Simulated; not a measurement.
# 6-layer 1T-CaCl2 (AA) in a perpendicular field, part 3 of 3

Aim: how the 6-layer 1T-CaCl2 (AA) screens a field along its normal, and what the field does to its bands. A positive field points along +c.

Plane-wave DFT, PBE-D3(BJ), built-in PAW.

So far, gap along the path (eV): step 3 (atoms held, field 0, start network) 5.27; step 4 (field 0.1 V/Å) 4.53; step 5 (field -0.1 V/Å) 4.53; step 6 (field 0.2 V/Å) 3.48.

## (7) Single point, field 0.3 V/Å

Contents of input.yaml:

```yaml
crystal:
  lattice:
    - [4.0772767177, 0.0, 0.0]
    - [-2.0386383589, 3.5310252158, 0.0]
    - [0.0, 0.0, 49.534344715]
  atoms:
    - { symbol: Cl, position: [0.6666666667, 0.3333333333, 0.1816921179] }
    - { symbol: Ca, position: [0.0, 0.0, 0.210249188] }
    - { symbol: Cl, position: [0.3333333333, 0.6666666667, 0.238640875] }
    - { symbol: Cl, position: [0.6666666667, 0.3333333333, 0.2979275402] }
    - { symbol: Ca, position: [0.0, 0.0, 0.3262881167] }
    - { symbol: Cl, position: [0.3333333333, 0.6666666667, 0.3546422807] }
    - { symbol: Cl, position: [0.6666666667, 0.3333333333, 0.4137429612] }
    - { symbol: Ca, position: [0.0, 0.0, 0.4420935949] }
    - { symbol: Cl, position: [0.3333333333, 0.6666666667, 0.4704419264] }
    - { symbol: Cl, position: [0.6666666667, 0.3333333333, 0.5295580736] }
    - { symbol: Ca, position: [0.0, 0.0, 0.5579064051] }
    - { symbol: Cl, position: [0.3333333333, 0.6666666667, 0.5862570388] }
    - { symbol: Cl, position: [0.6666666667, 0.3333333333, 0.6453577193] }
    - { symbol: Ca, position: [0.0, 0.0, 0.6737118833] }
    - { symbol: Cl, position: [0.3333333333, 0.6666666667, 0.7020724598] }
    - { symbol: Cl, position: [0.6666666667, 0.3333333333, 0.761359125] }
    - { symbol: Ca, position: [0.0, 0.0, 0.789750812] }
    - { symbol: Cl, position: [0.3333333333, 0.6666666667, 0.8183078821] }
kpoints:
  mp_grid: { grid: [12, 12, 1] }
  band_path:
    path: [[0, 0, 0], [0.5, 0, 0], [0.33333333, 0.33333333, 0], [0, 0, 0]]
    npoints: 16
hamiltonian:
  xc: pbe
  dispersion: d3bj
scf:
  occupations: { method: fermi_dirac, width: 0.02585 }
  convergence: { dr2_threshold: 1.0e-10 }
efield:
  axis: 3
  dipole_correction: true
  ramp_position: 0.97
  ramp_width: 0.06
  amplitude: 0.3
output:
  write_potential: true
  write_density: true
  volumetric_format: npy
```

Command:

```
$ dft run input.yaml --threads 4 --pin off --max-ram 16384MiB --backend cpu --events-out ev --progress --plain --runs-dir out
```

Numbers of over 12 decimals in the logs are rounded to 6 here.

What it wrote:

```text
[...]
Crystal: 18 atoms, lattice volume = 713.144 Å³
Basis set: ecut = 420 eV, 13881 PW (Γ)
Bands: 90, of which v1, the nominal top of the filled ones, is band 72 counted from 1 (71 counted from 0)
Symmetry: 6 space group operations
k-points: 19 of 144 (time reversal used)
[...]
k-point 0: bands = [... 68 lower, -0.4584, 0.1635, 0.1635, 0.2432, 3.0410, 3.4094, 3.4094, 3.7601, ... 14 higher]
  k-point 1: bands = [... 68 lower, -0.3987, 0.0539, 0.1330, 0.2743, 3.1772, 3.3596, 3.4854, 3.8112, ... 14 higher]
  k-point 2: bands = [... 68 lower, -0.3966, -0.1476, 0.0516, 0.2976, 3.1458, 3.6140, 3.6932, 3.7991, ... 14 higher]
  k-point 18: bands = [... 68 lower, -0.6986, -0.3630, -0.2516, -0.0942, 3.6251, 3.8663, 3.8749, 4.2899, ... 14 higher]
[key lines of the parts left out:]
SCF converged after 11 iterations
Free energy (F): -23901.896345 eV
Fermi energy:    1.515493 eV
Dipole field:    D = 0.128416 V/Å  (p = 0.506097 e·Å, saw-weighted, corrected)
```

The job ended after 2.3 min (4 threads of Arm Neoverse V1, shared host; peak memory 2.6 GiB).

The dipole is 0.506 e·Å, and the gap 2.391 eV.

## (8) Response, atoms held

This step: plane-wave DFT, PBE-D3(BJ), built-in PAW; response to a field along the normal, atoms held.

The dipoles give the slope, and the difference of two potentials shows where the field is screened.

This step gave:

```yaml
equivalent_conductor_thickness_p_eps_0ae: 21.20 Å
distance_between_the_outer_atoms: 31.53 Å
```

Table of dipole of the cell by applied field:

| applied field (V/Å) | dipole of the cell (e·Å) |
| --- | --- |
| -0.100 | -0.169 |
| 0.000 | 0 |
| 0.100 | 0.169 |
| 0.200 | 0.337 |
| 0.300 | 0.506 |

Local field over the applied field, running mean. From the potentials at -0.1 and 0.1 V/Å; running mean over 2.8 Å. Table of local field over applied field by z:

z (Å), local field over applied field and a bar from the least value:
```
        5      0.998 ##############################
        6      0.982 #############################
        7      0.865 ########################
        8      0.609 ##############
        9      0.386 ####
       10      0.289 
       11      0.300 #
       12      0.403 #####
       13      0.493 #########
       14      0.469 ########
       15      0.350 ###
       16      0.287 
       17      0.318 #
       18      0.434 ######
       19      0.495 #########
       20      0.441 #######
       21      0.323 ##
       22      0.286 
       23      0.343 ##
       24      0.462 #######
       25      0.492 #########
       26      0.410 #####
       27      0.303 #
       28      0.291 
       29      0.375 ####
       30      0.481 ########
       31      0.482 ########
       32      0.376 ####
       33      0.291 
       34      0.302 #
       35      0.409 #####
       36      0.494 #########
       37      0.465 ########
       38      0.345 ###
       39      0.285 
       40      0.317 #
       41      0.476 ########
       42      0.736 ###################
       43      0.942 ############################
       44      0.994 ##############################
```

The induced electron density oscillates, so the rows of the table below give means over windows of 2.89 Å about each position, cut where the curve ends. Its maxima inside the range that stand out by 2 % of the span (Å: e/Å³ per V/Å): 8.1: 0.00332, 11.0: 0.00102, 14.0: 0.00288, 16.8: 0.00101, 19.7: 0.00287, 22.6: 9.8e-4, 25.5: 0.00289, 28.2: 1.0e-3, 31.2: 0.00288, 34.0: 0.00101, 37.0: 0.00286, 39.8: 0.00108. Its minima: 9.8: -0.00108, 12.5: -0.00286, 15.5: -0.00101, 18.3: -0.00288, 21.3: -1.0e-3, 24.1: -0.00289, 27.0: -9.8e-4, 29.9: -0.00287, 32.7: -0.00101, 35.5: -0.00288, 38.5: -0.00102, 41.4: -0.00332.

Electrons, planar mean, per unit field. The induced electron density by z; means over each step:

z (Å), induced electron density (e/Å³ per V/Å) and a bar from the least value:
```
     5.57    0.00010 #############
     8.46    0.00123 ##############################
    11.35   -0.00056 ###
    14.24    0.00054 ####################
    17.13   -0.00057 ###
    20.02    0.00055 ####################
    22.91   -0.00059 ##
    25.80    0.00057 ####################
    28.69   -0.00062 ##
    31.58    0.00061 #####################
    34.47   -0.00064 ##
    37.36    0.00063 #####################
    40.25   -0.00074 
    43.14   -0.00052 ###
```

The smaller of the gaps on the path and on the k-mesh, counted as 0 under 0.03 eV; in a wide-gap layer a fall can come from a state in the tilted vacuum. Table of gap by applied field:

| applied field (V/Å) | gap (eV) |
| --- | --- |
| -0.100 | 4.53 |
| 0.000 | 5.27 |
| 0.100 | 4.53 |
| 0.200 | 3.48 |
| 0.300 | 2.39 |

By hand: between -0.1 and 0.1 V/Å the dipole changes by 0.3373 e·Å, a slope of 1.687 e·Å²/V. A perfect conductor of thickness t has p = ε₀AEt, so t = 180.95 × 1.687 / 14.397 = 21.20 Å (e/ε₀ = 180.95 V·Å, A in Å²).

The induced dipole is that of a conductor 21.20 Å thick.

## (9) Outcome

```
gap without field                          : 5.27 eV
ionisation energy, upper face              : 7.86 eV
electron affinity, upper face              : 2.58 eV
equivalent conductor thickness, atoms held : 21.2 Å
```

The induced dipole equals that of a perfect conductor 21.20 Å thick, while the outer atoms lie 31.53 Å apart; an out-of-plane ε follows only once a thickness t is chosen, by 1 − 1/ε = 21.20 Å / t. The gap goes from 5.27 eV to 2.39 eV at 0.3 V/Å. In a field the lowest empty level of a wide-gap layer can be a state in the vacuum, whose place depends on the cell. With the field reversed the gap is 4.53 eV at -0.1 V/Å. Semilocal functionals give gaps that are too small, and excitons are not included. Atoms moved by up to 1.7 Å in the relaxation, so the end structure is to be read from its coordinates and not from the name.

[Logs are printed without paths, hosts, clocks, repeated set-up lines and the standing remarks that a program may print on its own settings, such as how far it seeks lower states.]

[Hosts, paths, dates, database ids (printed as entryN), source tags and the programs' standing remarks are cut or masked in the printed files.]

[Maps of the electrostatic potential energy from the program leave out the sawtooth potential of an applied field or a dipole correction, so their vacuum need not be flat; planar profiles and work functions include it.]
